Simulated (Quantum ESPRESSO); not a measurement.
## AlIn (hypothetical, Fm-3m): a volume series of phonon spectra

Which modes of AlIn (hypothetical) drive its thermal expansion? The crystal structure is hypothetical: it was made by swapping elements on a known structure type.

Main program and level: Quantum ESPRESSO 7.5; DFT PBE, scalar-relativistic, plane waves, SSSP efficiency pseudopotentials.

## 1. Starting point

It takes space group Fm-3m (No. 225, cubic). Conventional cell: a = 5.182 Å, b = 5.182 Å, c = 5.182 Å, α = 90.00°, β = 90.00°, γ = 90.00°. Nearest to Al lie 6 In at 2.59 Å. Nearest to In lie 6 Al at 2.59 Å. Farther neighbours are not listed.

As a file:

```cif
data_structure
_symmetry_space_group_name_H-M 'Fm-3m'
_symmetry_Int_Tables_number 225
_cell_length_a 5.1816
_cell_length_b 5.1816
_cell_length_c 5.1816
_cell_angle_alpha 90.000
_cell_angle_beta 90.000
_cell_angle_gamma 90.000
_cell_volume 139.12
loop_
_atom_site_label
_atom_site_type_symbol
_atom_site_symmetry_multiplicity
_atom_site_Wyckoff_symbol
_atom_site_fract_x
_atom_site_fract_y
_atom_site_fract_z
_atom_site_occupancy
Al1 Al 4 b 0.50000 0.00000 0.00000 1
In1 In 4 a 0.00000 0.00000 0.00000 1
```

## 2. Probe on a coarse mesh

Before spending time, one coarse run tells the gap and the pressure of the starting cell.

The input, probe.in:

```
&CONTROL
  calculation = 'scf'
  prefix      = 'x'
  outdir      = './tmp'
  pseudo_dir  = './pseudo'
  tprnfor     = .true.
  tstress     = .true.
  verbosity   = 'high'
/
&SYSTEM
  ibrav       = 0
  nat         = 2
  ntyp        = 2
  ecutwfc     = 45.0
  ecutrho     = 360.0
  occupations = 'smearing'
  smearing    = 'gaussian'
  degauss     = 0.01
/
&ELECTRONS
  conv_thr         = 1.0d-07
  mixing_beta      = 0.7
  electron_maxstep = 100
/
ATOMIC_SPECIES
 Al     26.9815  Al.upf
 In    114.8180  In.upf
CELL_PARAMETERS angstrom
     0.000000000    2.590810000    2.590810000
     2.590810000    0.000000000    2.590810000
     2.590810000    2.590810000    0.000000000
ATOMIC_POSITIONS crystal
 Al     0.500000000   0.500000000   0.500000000
 In     0.000000000   0.000000000   0.000000000
K_POINTS automatic
 6 6 6 0 0 0
```

Command:

```console
$ OMP_NUM_THREADS=1 mpirun -n 8 pw.x -nk 8 -in probe.in > probe.out
```

Output:

```text
Program PWSCF v.7.5

     This program is part of the open-source Quantum ESPRESSO suite
     for quantum simulation of materials; please cite
         "P. Giannozzi et al., J. Phys.:Condens. Matter 21 395502 (2009);
         "P. Giannozzi et al., J. Phys.:Condens. Matter 29 465901 (2017);
         "P. Giannozzi et al., J. Chem. Phys. 152 154105 (2020);
     in publications or presentations arising from this work. More details at

     file Al.upf: wavefunction(s)  3S 3P renormalized
     file In.upf: wavefunction(s)  5S renormalized
     Message from routine setup:
     using ibrav=0 with symmetry is DISCOURAGED, use correct ibrav instead

     G-vector sticks info
     --------------------
     sticks:   dense  smooth     PW     G-vecs:    dense   smooth      PW
     Sum        1189     595    187                26933     9577    1687

     Using Slab Decomposition

     bravais-lattice index     =            0
     lattice parameter (alat)  =       6.9239  a.u.
     unit-cell volume          =     234.7109 (a.u.)^3
     number of atoms/cell      =            2
     number of atomic types    =            2
     number of electrons       =        16.00
     number of Kohn-Sham states=           12
     kinetic-energy cutoff     =      45.0000  Ry
     charge density cutoff     =     360.0000  Ry
     scf convergence threshold =      1.0E-07
     mixing beta               =       0.7000
     number of iterations used =            8  plain     mixing
     Exchange-correlation= PBE
                           (   1   4   3   4   0   0   0)

     celldm(1)=   6.923878  celldm(2)=   0.000000  celldm(3)=   0.000000
     celldm(4)=   0.000000  celldm(5)=   0.000000  celldm(6)=   0.000000

     crystal axes: (cart. coord. in units of alat)
               a(1) = (   0.000000   0.707107   0.707107 )
               a(2) = (   0.707107   0.000000   0.707107 )
               a(3) = (   0.707107   0.707107   0.000000 )

     reciprocal axes: (cart. coord. in units 2 pi/alat)
               b(1) = ( -0.707107  0.707107  0.707107 )
               b(2) = (  0.707107 -0.707107  0.707107 )
               b(3) = (  0.707107  0.707107 -0.707107 )

     PseudoPot. # 1 for Al read from file:
     ./pseudo/Al.upf
     Pseudo is Projector augmented-wave + core cor, Zval =  3.0
     Shape of augmentation charge: PSQ
     Using radial grid of 1135 points,  6 beta functions with:
                l(1) =   0
                l(2) =   0
                l(3) =   1
                l(4) =   1
                l(5) =   2
                l(6) =   2
     Q(r) pseudized with 0 coefficients

     PseudoPot. # 2 for In read from file:
     ./pseudo/In.upf
     Pseudo is Ultrasoft + core correction, Zval = 13.0
     Using radial grid of 1241 points,  6 beta functions with:
                l(1) =   0
                l(2) =   0
                l(3) =   1
                l(4) =   1
                l(5) =   2
                l(6) =   2
     Q(r) pseudized with 0 coefficients

     atomic species   valence    mass     pseudopotential
     Al                3.00    26.98150     Al( 1.00)
     In               13.00   114.81800     In( 1.00)

     48 Sym. Ops., with inversion, found

                                    s                        frac. trans.

      isym =  1     identity

 cryst.   s( 1) = (     1          0          0      )
                  (     0          1          0      )
                  (     0          0          1      )

 cart.    s( 1) = (  1.0000000 -0.0000000  0.0000000 )
                  ( -0.0000000  1.0000000  0.0000000 )
                  ( -0.0000000  0.0000000  1.0000000 )

      isym =  2     180 deg rotation - cart. axis [0,0,1]

 cryst.   s( 2) = (     0          1         -1      )
                  (     1          0         -1      )
                  (     0          0         -1      )

 cart.    s( 2) = ( -1.0000000  0.0000000  0.0000000 )
                  (  0.0000000 -1.0000000  0.0000000 )
                  (  0.0000000 -0.0000000  1.0000000 )

      isym =  3     180 deg rotation - cart. axis [0,1,0]

 cryst.   s( 3) = (     0         -1          1      )
                  (     0         -1          0      )
                  (     1         -1          0      )

 cart.    s( 3) = ( -1.0000000 -0.0000000 -0.0000000 )
                  (  0.0000000  1.0000000 -0.0000000 )
                  (  0.0000000  0.0000000 -1.0000000 )

      isym =  4     180 deg rotation - cart. axis [1,0,0]

 cryst.   s( 4) = (    -1          0          0      )
                  (    -1          0          1      )
                  (    -1          1          0      )

 cart.    s( 4) = (  1.0000000  0.0000000 -0.0000000 )
                  ( -0.0000000 -1.0000000 -0.0000000 )
                  ( -0.0000000 -0.0000000 -1.0000000 )

      isym =  5     180 deg rotation - cart. axis [1,1,0]

 cryst.   s( 5) = (    -1          0          1      )
[...]
cart.    s( 5) = ( -0.0000000  1.0000000 -0.0000000 )
[...]
isym =  6     180 deg rotation - cart. axis [1,-1,0]

 cryst.   s( 6) = (     0         -1          0      )
[...]
cart.    s( 6) = (  0.0000000 -1.0000000 -0.0000000 )
[...]
isym =  7      90 deg rotation - cart. axis [0,0,-1]

 cryst.   s( 7) = (     0          1          0      )
[...]
cart.    s( 7) = (  0.0000000  1.0000000  0.0000000 )
[...]
isym =  8      90 deg rotation - cart. axis [0,0,1]

 cryst.   s( 8) = (     1          0         -1      )
[...]
cart.    s( 8) = ( -0.0000000 -1.0000000  0.0000000 )
[...]
isym =  9     180 deg rotation - cart. axis [1,0,1]

 cryst.   s( 9) = (    -1          1          0      )
[...]
cart.    s( 9) = (  0.0000000  0.0000000  1.0000000 )
[...]
isym = 10     180 deg rotation - cart. axis [-1,0,1]

 cryst.   s(10) = (     0          0         -1      )
[...]
cart.    s(10) = ( -0.0000000  0.0000000 -1.0000000 )
[...]
isym = 11      90 deg rotation - cart. axis [0,1,0]

 cryst.   s(11) = (     0          0          1      )
[...]
cart.    s(11) = ( -0.0000000 -0.0000000  1.0000000 )
[...]
isym = 12      90 deg rotation - cart. axis [0,-1,0]

 cryst.   s(12) = (     1         -1          0      )
[...]
cart.    s(12) = (  0.0000000 -0.0000000 -1.0000000 )
[...]
occupation numbers
     1.0000   1.0000   1.0000   1.0000   1.0000   1.0000   0.0000   0.0000
     0.0000   0.0000   0.0000   0.0000

          k = 0.3536 0.1179-0.1179 (  1207 PWs)   bands (ev):

    -3.2305  -3.1227  -3.0976  -2.9680  -2.9372   2.0268   9.7170  12.6485
    13.7543  14.5967  17.7668  20.3482

     occupation numbers
     1.0000   1.0000   1.0000   1.0000   1.0000   1.0000   1.0000   0.0000
     0.0000   0.0000   0.0000   0.0000

          k =-0.2357-0.4714 0.4714 (  1201 PWs)   bands (ev):

    -3.2451  -3.1578  -3.0722  -2.9458  -2.8941   4.1770   6.1402  11.9910
    12.9198  14.9518  18.7303  19.7459

     occupation numbers
     1.0000   1.0000   1.0000   1.0000   1.0000   1.0000   1.0000   0.0005
     0.0000   0.0000   0.0000   0.0000

          k =-0.1179-0.3536 0.3536 (  1192 PWs)   bands (ev):

    -3.2135  -3.1739  -3.0569  -2.9462  -2.9328   3.3494   7.2576  11.1454
    14.1949  15.9274  17.6404  19.5761

     occupation numbers
     1.0000   1.0000   1.0000   1.0000   1.0000   1.0000   1.0000   1.0000
     0.0000   0.0000   0.0000   0.0000

          k = 0.0000-0.2357 0.2357 (  1193 PWs)   bands (ev):

[...]
occupation numbers
[...]
k = 0.4714 0.0000-0.0000 (  1218 PWs)   bands (ev):

[...]
occupation numbers
[...]
k =-0.1179-0.5893 0.5893 (  1195 PWs)   bands (ev):

[...]
occupation numbers
[...]
k =-0.0000-0.4714 0.4714 (  1196 PWs)   bands (ev):

[...]
occupation numbers
[...]
k =-0.7071 0.0000 0.0000 (  1186 PWs)   bands (ev):

    -3.4041  -3.1823  -3.0432  -2.8405  -2.8405   5.9510   6.5060  10.7733
    10.7733  12.4475  14.8689  26.8295

     occupation numbers
     1.0000   1.0000   1.0000   1.0000   1.0000   1.0000   1.0000   1.0000
     1.0000   0.0000   0.0000   0.0000

          k =-0.2357-0.4714 0.7071 (  1192 PWs)   bands (ev):

    -3.2731  -3.1227  -3.0870  -2.9414  -2.9015   3.5270   8.9035   9.7582
    11.4797  16.3973  17.9612  18.9009

     occupation numbers
     1.0000   1.0000   1.0000   1.0000   1.0000   1.0000   1.0000   1.0000
     0.9785   0.0000   0.0000   0.0000

          k =-0.1179-0.3536 0.5893 (  1192 PWs)   bands (ev):

    -3.2847  -3.1330  -3.0291  -2.9958  -2.8693   5.7214   6.2332   9.7424
    10.1807  17.3605  17.7853  20.8467

     occupation numbers
     1.0000   1.0000   1.0000   1.0000   1.0000   1.0000   1.0000   1.0000
     1.0000   0.0000   0.0000   0.0000

          k =-0.7071 0.2357 0.0000 (  1186 PWs)   bands (ev):

    -3.3410  -3.1049  -3.0892  -2.9346  -2.8405   6.4232   7.2110   8.5035
     9.0864  16.0365  17.4466  21.2843

     occupation numbers
     1.0000   1.0000   1.0000   1.0000   1.0000   1.0000   1.0000   1.0000
     1.0000   0.0000   0.0000   0.0000

     the Fermi energy is    11.6744 ev

!    total energy              =    -184.22659502 Ry
     estimated scf accuracy    <       0.00000009 Ry
     smearing contrib. (-TS)   =      -0.00033004 Ry
     internal energy E=F+TS    =    -184.22626498 Ry

     The total energy is F=E-TS. E is the sum of the following terms:
     one-electron contribution =     -43.29872291 Ry
     hartree contribution      =      36.26806040 Ry
     xc contribution           =     -50.46122879 Ry
     ewald contribution        =     -92.02605102 Ry
     one-center paw contrib.   =     -34.70832267 Ry
      -> PAW hartree energy AE =       1.73413412 Ry
      -> PAW hartree energy PS =      -1.72804391 Ry
      -> PAW xc energy AE      =     -36.76432866 Ry
      -> PAW xc energy PS      =       2.04991578 Ry
      -> total E_H with PAW    =      36.27415061 Ry
      -> total E_XC with PAW   =     -85.17564167 Ry

     convergence has been achieved in   6 iterations

     Forces acting on atoms (cartesian axes, Ry/au):

     atom    1 type  1   force =     0.00000000   -0.00000000    0.00000000
     atom    2 type  2   force =     0.00000000    0.00000000    0.00000000
     The non-local contrib.  to forces
     atom    1 type  1   force =    -0.00000000   -0.00000000   -0.00000000
     atom    2 type  2   force =     0.00000000   -0.00000000    0.00000000
     The ionic contribution  to forces
     atom    1 type  1   force =     0.00000000   -0.00000000    0.00000000
     atom    2 type  2   force =     0.00000000    0.00000000    0.00000000
     The local contribution  to forces
     atom    1 type  1   force =    -0.00000000    0.00000000   -0.00000000
     atom    2 type  2   force =     0.00000000    0.00000000    0.00000000
     The core correction contribution to forces
     atom    1 type  1   force =    -0.00000000   -0.00000000   -0.00000000
     atom    2 type  2   force =    -0.00000000    0.00000000    0.00000000
     The Hubbard contrib.    to forces
     atom    1 type  1   force =     0.00000000    0.00000000    0.00000000
     atom    2 type  2   force =     0.00000000    0.00000000    0.00000000
     The SCF correction term to forces
     atom    1 type  1   force =    -0.00000000    0.00000000    0.00000000
     atom    2 type  2   force =    -0.00000000    0.00000000   -0.00000000

     Total force =     0.000000     Total SCF correction =     0.000000

     Computing stress (Cartesian axis) and pressure

          total   stress  (Ry/bohr**3)                   (kbar)     P=      316.15
   0.00214917  -0.00000000  -0.00000000          316.15       -0.00       -0.00
  -0.00000000   0.00214917  -0.00000000           -0.00      316.15       -0.00
  -0.00000000  -0.00000000   0.00214917           -0.00       -0.00      316.15

     kinetic stress (kbar)  12641.71     -0.00      0.00
                               -0.00  12641.71      0.00
                                0.00      0.00  12641.71

     local   stress (kbar)    794.26     -0.00      0.00
                               -0.00    794.26      0.00
                                0.00      0.00    794.26

     nonloc. stress (kbar)   3717.90      0.00      0.00
                                0.00   3717.90      0.00
                                0.00      0.00   3717.90

     hartree stress (kbar)   7577.00     -0.00      0.00
                               -0.00   7577.00      0.00
                                0.00      0.00   7577.00

     exc-cor stress (kbar)  13766.27     -0.00      0.00
                               -0.00  13766.27      0.00
                                0.00      0.00  13766.27

     corecor stress (kbar) -18955.21      0.00     -0.00
                                0.00 -18955.21     -0.00
                               -0.00     -0.00 -18955.21

     ewald   stress (kbar) -19225.78      0.00     -0.00
                                0.00 -19225.78      0.00
                               -0.00      0.00 -19225.78

     hubbard stress (kbar)      0.00      0.00      0.00
                                0.00      0.00      0.00
                                0.00      0.00      0.00

     DFT-D   stress (kbar)      0.00      0.00      0.00
[...]
XDM     stress (kbar)      0.00      0.00      0.00
[...]
dft-nl  stress (kbar)      0.00      0.00      0.00
                                0.00      0.00      0.00
                                0.00      0.00      0.00

     TS-vdW  stress (kbar)      0.00      0.00      0.00
                                0.00      0.00      0.00
                                0.00      0.00      0.00

     MDB     stress (kbar)      0.00      0.00      0.00
                                0.00      0.00      0.00
                                0.00      0.00      0.00

     3D-RISM stress (kbar)      0.00      0.00      0.00
                                0.00      0.00      0.00
                                0.00      0.00      0.00

     Writing all to output data dir ./tmp/x.save/ :
     XML data file, charge density, pseudopotentials, collected wavefunctions

   JOB DONE.
```

Run time: 2.5 s. Hardware: 8 MPI ranks of Arm Neoverse V2, shared host; 19 s of CPU time.

This step gave:

| Property | Result |
| --- | --- |
| volume per atom | 17.39 Å³ |
| pressure | 31.61 GPa |
| gap on the k-mesh | 0 eV |

The start is under 32 GPa at this level and looks like a metal on this mesh.

(Continued in part 2 of 6.)

[Logs are printed without paths, hosts, clocks, repeated set-up lines and the standing remarks that a program may print on its own settings, such as how far it seeks lower states.]

[Hosts, paths, dates, database ids (printed as entryN), source tags and the programs' standing remarks are cut or masked in the printed files.]

[A step with changed settings may run another functional than the one named; its input shows which.]

[Of the runs on displaced cells, only some may be shown.]
